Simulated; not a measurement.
# SrZrO3 (model cell, started as cubic perovskite with Zr in the octahedra): a soft mode frozen in, part 3 of 3

Aim: this structure of SrZrO3 (model cell, started as cubic perovskite with Zr in the octahedra) is to be tested for unstable modes, and one is followed downhill.

DFT PBEsol, scalar-relativistic, plane waves, PAW; PAW set soft_1.

So far. Step 5 (Energy along the mode, all amplitudes (two of the runs …): The lowest of the steps tried is at 0.45 Å, 41.1 meV/atom below the parent; the bottom of the well need not coincide with a step. Step 7 (The new phase in its own primitive cell): The largest force component left is 0.11 meV/Å and the pressure is -0.002 GPa, within the tolerances set. The cell now holds 13.73 Å³/atom. The relaxed cell has a = 5.809, c = 14.097 Å (conventional setting).

The structure was built from a prototype and need not be the compound's stable phase.

## 8. Modes of the new phase, k-mesh 6×6×6

A relaxed structure may still be a saddle point, so its zone-centre modes are computed. The response to a homogeneous field gives the Born charges and the dielectric tensor.

The input, input.yaml:

```yaml
crystal:
  lattice:
    - [2.9044309199, 1.6768739735, 4.6989634353]
    - [-2.9044309199, 1.6768739735, 4.6989634353]
    - [0.0, -3.3537479469, 4.6989634353]
  atoms:
    - { symbol: Sr, position: [0.25, 0.25, 0.25] }
    - { symbol: Sr, position: [0.75, 0.75, 0.75] }
    - { symbol: Zr, position: [0.5, 0.5, 0.5] }
    - { symbol: Zr, position: [0.0, 0.0, 0.0] }
    - { symbol: O, position: [0.8202980711, 0.25, 0.6797019289] }
    - { symbol: O, position: [0.1797019289, 0.75, 0.3202980711] }
    - { symbol: O, position: [0.3202980711, 0.1797019289, 0.75] }
    - { symbol: O, position: [0.6797019289, 0.8202980711, 0.25] }
    - { symbol: O, position: [0.75, 0.3202980711, 0.1797019289] }
    - { symbol: O, position: [0.25, 0.6797019289, 0.8202980711] }
kpoints:
  mp_grid: { grid: [6, 6, 6] }
hamiltonian:
  xc: pbesol
  pseudopotentials: { kind: paw, paw: { folder: soft_1 }, xc_functional: pbe }
scf:
  occupations: { method: fixed }
output:
  eigenvalues: true
phonons:
  method: dfpt
  dielectric: true
  rigid_motions: translations
```

Command:

```
dft run input.yaml --threads 4 --pin off --max-ram 16384MiB --backend cpu --events-out ev --progress --plain --runs-dir out
```

Numbers of over 12 decimals in the logs are rounded to 6 here.

Output:

```text
[...]
Crystal: 10 atoms, lattice volume = 137.314 Å³
Basis set: ecut = 420 eV, 2721 PW (Γ), exchange–correlation on 80×80×80 points (8 copies of the dense FFT grid, shifted against one another)
Bands: 50, of which v1, the nominal top of the filled ones, is band 40 counted from 1 (39 counted from 0)
Symmetry: 12 space group operations
k-points: 112 of 216 (irreducible under 1 space group operation, time reversal used)
[...]
SCF iter   1: F=—  HF=-18625.768010 eV  |F-HF|=—  |Δ(HF+E_count)|=         —  Δρ=5.72e-2  dr2=3.28e0  ethr=3.10e-3  ⟨swp⟩=5.8  Hψ=23506  notcnv=0  defer=782
[...]
SCF iter  10: F=-18625.211380 eV  HF=-18625.211380 eV  |F-HF|=3.64e-12  |Δ(HF+E_count)|=  9.09e-11  Δρ=8.08e-8  dr2=7.79e-12  ethr=1.00e-12  ⟨swp⟩=21.1  Hψ=47100  notcnv=0
SCF 1 converged in 10 iterations: F = -18625.211380 eV  dr2 = 7.79e-12
[...]
NSCF: frozen V_eff on 6 k-points
DFPT response loops at Γ: preconditioner auto → none (the input reference at scf.mixing.eps_inf says where Resta's filter doesn't serve); β = 0.50; Broyden in place of MSR1
SCF converged after 10 iterations
Free energy (F): -18625.211380 eV
[...]
Internal energy: -18625.211380 eV  (E = F + TS)
E sigma→0 (E₀):  -18625.211380 eV
Fermi energy:    8.961889 eV
[...]
--- Band table (eV; the first three rows and the last of 112) ---
  k-point 0: bands = [... 36 lower, 8.6998, 8.7538, 8.7538, 8.9293, 12.6671, 12.7669, 12.7669, 14.3490, ... 6 higher]
  k-point 1: bands = [... 36 lower, 8.6143, 8.7570, 8.7856, 8.8460, 12.9347, 13.0268, 13.0355, 14.7418, ... 6 higher]
  k-point 2: bands = [... 36 lower, 8.4372, 8.6722, 8.7362, 8.7798, 13.5354, 13.6559, 13.6850, 14.8961, ... 6 higher]
  k-point 111: bands = [... 36 lower, 8.3231, 8.3231, 8.4184, 8.4184, 14.3323, 14.3323, 14.4145, 14.4145, ... 6 higher]
--- Phonons (Γ-DFPT): 6 representative perturbations + reference, on 112 of 216 k-points (Σ response iterations 24) ---
  k mesh reduced under 1 symmetry operation, with k and −k counted as one. Each operation leaves every solved perturbation unchanged. A smaller set is not considered because the run solves the response to a homogeneous field
  ASR residual: 9.385e-5 → 0.000e0 eV/Å²; symmetrization residual: 5.140e-6 eV/Å²
  ASR residual per site (eV/Å²): 9.38e-5 9.38e-5 5.88e-5 5.88e-5 2.34e-5 2.34e-5 2.41e-5 2.41e-5 2.34e-5 2.34e-5
  Γ frequencies (cm⁻¹): -47.77 -47.77 -32.53 0.00 0.00 0.00 77.17 112.37 112.37 166.47 166.47 187.59 187.59 202.75 229.85 229.85 265.66 278.37 321.81 321.81 325.10 349.05 397.96 397.96 485.02 514.67 514.67 551.94 551.94 790.45
  ε∞ (high-frequency dielectric tensor):
        4.705007    -0.000000     0.000000
        0.000000     4.705007    -0.000000
        0.000000    -0.000000     4.563390
  softest optical mode at Γ: -47.77 cm⁻¹; the repairs (sum rule, projections) moved no ω² at Γ by more than (1.76 cm⁻¹)²
  Born effective charges Z* (e; rows j = field, columns β = displacement):
    site 0:
         2.56652    0.00000    0.00000
         0.00000    2.56652   -0.00000
         0.00000   -0.00000    2.37316
    site 1:
         2.56652    0.00000    0.00000
         0.00000    2.56652   -0.00000
        -0.00000   -0.00000    2.37316
    site 2:
         6.02795    0.45804   -0.00000
        -0.45804    6.02795   -0.00000
         0.00000   -0.00000    5.77710
    site 3:
         6.02795   -0.45804    0.00000
         0.45804    6.02795   -0.00000
        -0.00000   -0.00000    5.77710
    site 4:
        -3.29245    0.74067   -1.14623
         0.74067   -2.43720    0.66177
        -1.20647    0.69656   -2.71675
    site 5:
        -3.29245    0.74067   -1.14623
         0.74067   -2.43720    0.66177
        -1.20647    0.69656   -2.71675
    site 6:
        -2.00957    0.00000    0.00000
         0.00000   -3.72008   -1.32355
         0.00000   -1.39311   -2.71675
    site 7:
        -2.00957    0.00000    0.00000
         0.00000   -3.72008   -1.32355
         0.00000   -1.39311   -2.71675
    site 8:
        -3.29245   -0.74067    1.14623
        -0.74067   -2.43720    0.66177
         1.20647    0.69656   -2.71675
    site 9:
        -3.29245   -0.74067    1.14623
        -0.74067   -2.43720    0.66177
         1.20647    0.69656   -2.71675
  Z* charge neutrality: 5.268e-5 e pre-enforcement
  k-mesh period / interband length: 34.6 Å / 1.58 Å = 21.92 at k = (0.0000, 0.0000, 0.0000), direct gap 3.738 eV — 14 or more, which is no proof of convergence
  optical modes at Γ without the LO–TO term, one row a degenerate level:
      ω (cm⁻¹)  modes    IR ((D/Å)²/amu)
        -47.77      2             0.0000
        -32.53      1            26.1583
         77.17      1             0.0000
        112.37      2            21.5338
        166.47      2             0.0000
        187.59      2            22.5606
        202.75      1            30.7578
[...]
optical modes at Γ + LO–TO along q̂ = [1.0000, 0.0000, 0.0000]:
      ω (cm⁻¹)  modes    IR ((D/Å)²/amu)
[...]
optical modes at Γ + LO–TO along q̂ = [0.0000, 1.0000, 0.0000]:
      ω (cm⁻¹)  modes    IR ((D/Å)²/amu)
[...]
optical modes at Γ + LO–TO along q̂ = [0.0000, 0.0000, 1.0000]:
      ω (cm⁻¹)  modes    IR ((D/Å)²/amu)
[...]
229.85      2            71.0195
        265.66      1             0.0000
        278.37      1             0.0000
        321.81      2            29.5255
        325.10      1             0.0000
        337.10      1             8.0047
        349.05      1             0.0000
        397.96      2             0.0000
        514.67      2            69.1020
        551.94      2             0.0000
        699.29      1            91.9180
        790.45      1             0.0000
```

Wall time 5 min (4 threads of Arm Neoverse V1, shared host); peak memory 3 GiB; 19 min of CPU time.

Numbers from this step:

- sum-rule residual before enforcement: 9.38e-5 eV/Å²
- miss of the charge sum rule: 5.27e-5 e
- point group: -3m
- highest optical mode at the zone centre (no LO-TO term): 790.5 cm⁻¹
- lowest optical zone-centre mode: -47.77 cm⁻¹
- mean high-frequency dielectric constant: 4.658
- largest Born charge (third of the trace): 5.944 e
- top of the zone-centre spectrum with the field: 790.5 cm⁻¹

Without the LO-TO term. Patterns of degenerate modes are one choice out of their space. Modes at Γ, with each element's share of the kinetic energy (negative means imaginary):

```csv
mode,frequency (cm⁻¹),symmetry,Sr %,Zr %,O %
1,-47.8,Eg,19,0,81
2,-47.8,Eg,19,0,81
3,-32.5,A2u,47,3,50
4,0.0,acoustic,39,40,21
5,0.0,acoustic,39,40,21
6,0.0,acoustic,39,40,21
7,77.2,A2g,97,0,3
8,112.4,Eu,28,4,68
9,112.4,Eu,28,4,68
10,166.5,Eg,81,0,19
11,166.5,Eg,81,0,19
12,187.6,Eu,25,50,25
13,187.6,Eu,25,50,25
14,202.8,A2u,14,55,31
15,229.8,Eu,8,22,69
16,229.8,Eu,8,22,69
17,265.7,A1g,0,0,100
18,278.4,A1u,0,59,41
19,321.8,Eu,0,82,18
20,321.8,Eu,0,82,18
21,325.1,A1u,0,41,59
22,349.1,A2g,3,0,97
23,398.0,Eg,0,0,100
24,398.0,Eg,0,0,100
25,485.0,A2u,0,2,98
26,514.7,Eu,0,2,98
27,514.7,Eu,0,2,98
28,551.9,Eg,0,0,100
29,551.9,Eg,0,0,100
30,790.5,A2g,0,0,100
```

Displacements in mode 1 (-47.8 cm⁻¹), the largest set to 1:
```
Sr1  0.20  0.33  0.00
Sr2 -0.20 -0.33  0.00
Zr3  0.00  0.00  0.00
Zr4  0.00  0.00  0.00
O5   0.30  0.48 -0.03
O6  -0.30 -0.48  0.03
O7  -0.30 -0.68  0.97
O8   0.30  0.68 -0.97
O9  -0.48 -0.59 -1.00
O10  0.48  0.59  1.00
```

Displacements in mode 7 (77.2 cm⁻¹), the largest set to 1:
```
Sr1  0.00  0.00 -1.00
Sr2  0.00  0.00  1.00
Zr3  0.00  0.00  0.00
Zr4  0.00  0.00  0.00
O5   0.13 -0.08 -0.20
O6  -0.13  0.08  0.20
O7   0.00 -0.15  0.20
O8   0.00  0.15 -0.20
O9   0.13  0.08  0.20
O10 -0.13 -0.08 -0.20
```

Optical modes at the zone centre, without and with the macroscopic field of the longitudinal modes; each column is sorted by frequency, so a row need not hold one and the same mode. Modes with and without the field, by row:

```csv
rank among optical modes,no field (cm⁻¹),"q along (1, 0, 0) (cm⁻¹)","q along (0, 0, 1) (cm⁻¹)"
1,-47.8,-47.8,-47.8
2,-47.8,-47.8,-47.8
3,-32.5,-32.5,77.2
4,77.2,77.2,112.4
5,112.4,112.4,112.4
6,112.4,131.9,121.3
7,166.5,166.5,166.5
8,166.5,166.5,166.5
9,187.6,187.6,187.6
10,187.6,197.8,187.6
11,202.8,202.8,229.8
12,229.8,229.8,229.8
13,229.8,265.7,265.7
14,265.7,278.4,278.4
15,278.4,295.2,321.8
16,321.8,321.8,321.8
17,321.8,325.1,325.1
18,325.1,349.1,337.1
19,349.1,398,349.1
20,398,398,398
21,398,413.5,398
22,485,485,514.7
23,514.7,514.7,514.7
24,514.7,551.9,551.9
25,551.9,551.9,551.9
26,551.9,712.2,699.3
27,790.5,790.5,790.5
```

Born charge (rows field, columns displacement) (e), principal values of the symmetric part by kind of site:

```csv
atom,atoms with these values,low,middle,high,mean
Sr1,2,2.37,2.57,2.57,2.50
Zr3,2,5.78,6.03,6.03,5.94
O5,6,-4.67,-2.01,-1.77,-2.82
```

In full for O5:

```
-3.29  0.74 -1.15
 0.74 -2.44  0.66
-1.21  0.70 -2.72
```

High-frequency dielectric tensor:

```
4.71 0.00 0.00
0.00 4.71 0.00
0.00 0.00 4.56
```

Transverse modes; imaginary modes are left out. Lines of the infrared spectrum (strongest = 100):

```csv
position (cm⁻¹),label,relative intensity
77,A2g,0.0
112,Eu,30
166,Eg,0.0
188,Eu,32
203,A2u,43
230,Eu,100
266,A1g,0.0
278,A1u,0.0
322,Eu,42
325,A1u,0.0
349,A2g,0.0
398,Eg,0.0
485,A2u,61
515,Eu,97
552,Eg,0.0
790,A2g,0.0
```

Before it was imposed, the acoustic sum rule was missed by 9.4e-5 eV/Å² and the charge sum rule by 5.3e-5 e. Small misses are needed for a sound result but don't prove that mesh and cutoff are converged. The lowest optical mode is imaginary, 47.8i cm⁻¹, so the energy falls along it.

## 9. Summary of results

* unstable mode of the parent: q = (-0.5, -0.5, -0.5), 183i cm⁻¹
* depth at the lowest point sampled: 41.1 meV/atom
* largest atomic shift at that point: 0.45 Å
* space group reached (within 0.01 Å): R-3c
* energy gained over the parent (first relaxation, on the mesh of the frozen mode): 49.2 meV/atom
* volume per atom, phase reached: 13.7 Å³
* gap on the k-mesh, phase reached: 3.71 eV
* lowest optical zone-centre mode, phase reached: -47.8 cm⁻¹
* highest optical mode at the zone centre (no LO-TO term), phase reached: 790 cm⁻¹

Along this mode the structure falls into R-3c, 49.2 meV/atom below the parent. At the parent's cell the well is 41.07 meV/atom deep on the steps tried, with its lowest point at a shift of 0.45 Å. Relaxing atoms and cell changes the gain by +8.16 meV/atom against the lowest step (energies at zero smearing). The new phase still has an imaginary mode at the zone centre of its cell, so it is a saddle point on the way to a lower structure. Of the 4 patterns followed to their end from this parent, this one ends 2.96 meV/atom above the lowest, Imma. Each path keeps the symmetry of its pattern, so a lower phase may lie along a pattern not tried. The PAW files were made for PBE and serve the other functionals too. The starting cell was built on a prototype and not taken from a measurement, so the phase need not exist.

[Logs are printed without paths, hosts, clocks, repeated set-up lines and the standing remarks that a program may print on its own settings, such as how far it seeks lower states.]

[Hosts, paths, dates, database ids (printed as entryN), source tags and the programs' standing remarks are cut or masked in the printed files.]
